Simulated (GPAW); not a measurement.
```json
{"subject": "MoGe2N4 monolayer in an electric field", "lattice_ang": [[2.9822, 0.0, 0.0], [-1.4911, 2.5827, 0.0], [0.0, 0.0, 21.574]], "atoms": [["N", 1.0, 1.0, 0.3245], ["Ge", 0.3333, 0.6667, 0.3557], ["N", 0.3333, 0.6667, 0.4433], ["Mo", 1.0, 1.0, 0.5], ["N", 0.3333, 0.6667, 0.5567], ["Ge", 0.3333, 0.6667, 0.6443], ["N", 0.0, 1.0, 0.6755]], "method": "GPAW, PAW setups; slab in vacuum (and 2 further levels or steps)", "program": "GPAW 26.7.0", "settings_of_one_run": "mode pw, cutoff 500 eV, PBE, k mesh (12, 12), fermi-dirac smearing, smearing width 0.05 eV, nbands 200, dipole on, probe 4.8 Å, vac 7 Å", "cost": "10 runs, 38 min in all on 1 thread of Arm Neoverse V2, shared host (the runs of this entry)", "notes": "The layer’s cell and atoms come from the relaxation; spin-orbit coupling and temperature are left out.", "results": {"work_function_both_faces_fermi_level_placed_in_the_gap_by_the_smearing": "5.11 eV", "ionisation_energy_from_the_upper_face_highest_filled_level_on_the_mesh": "5.81 eV", "electron_affinity_from_the_upper_face_lowest_empty_kohn_sham_level_on_the_mesh": "4.47 eV", "dipole_along_the_normal": "0.0012 e Å, near the numerical noise", "induced_dipole_per_field": "0.359 e Å per V/Å", "out_of_plane_polarisability_per_area_alpha_eps_0_a": "8.43 Å"}}
```

[Logs are printed without paths, hosts, clocks, repeated set-up lines and the standing remarks that a program may print on its own settings, such as how far it seeks lower states.]

[Hosts, paths, dates, database ids (printed as entryN), source tags and the programs' standing remarks are cut or masked in the printed files.]
